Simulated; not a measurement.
**1T-FeClI monolayer in a perpendicular field**

The cell holds 3 atoms: 1 I, 1 Fe and 1 Cl. Its edges and angles: a = 3.754 Å, b = 3.754 Å, c = 20.991 Å, α = 90.0°, β = 90.0°, γ = 120.0°. Vacuum lies along c.

| Item | Value |
| --- | --- |
| method | plane-wave DFT, PBE-D3(BJ), built-in PAW (set soft_1); PAW set soft_1 (and 1 further level or step) |
| program | unnamed code |
| settings of one run | cutoff 420 eV, 18×18×1 k-mesh, smearing width 0.02585 eV, collinear spin, 1 layers, stack 1T-FeClI monolayer, PAW set soft 1, starting moments 0.19 3.4 0.13 μB |
| cost | 4 runs, 7 min in all on 2 threads of Arm Neoverse V1, shared host (the runs of this entry) |
| notes | The run is spin-polarised, with a total moment of 4.00 μB a cell (absolute 4.02). The program’s warnings: dispersion switch in reach and xc potential rough in thin density. There is no gap over 0.03 eV, with or without the field. For an open d or f shell that can be the fault of a semilocal functional without a Hubbard term. Spin-orbit coupling is left out, which matters for the bands of elements this heavy. |
| gap without field | none |
| work function, upper face | 5.37 eV |
| step between the vacuum levels | 0.612 eV |
| equivalent conductor thickness, atoms held | 4.76 Å |

The induced dipole equals that of a perfect conductor 4.76 Å thick, while the outer atoms lie 2.99 Å apart. The two faces differ: the vacuum level above lies 0.61 eV higher than the one below.

[Hosts, paths, dates, database ids (printed as entryN), source tags and the programs' standing remarks are cut or masked in the printed files.]

[Maps of the electrostatic potential energy from the program leave out the sawtooth potential of an applied field or a dipole correction, so their vacuum need not be flat; planar profiles and work functions include it.]
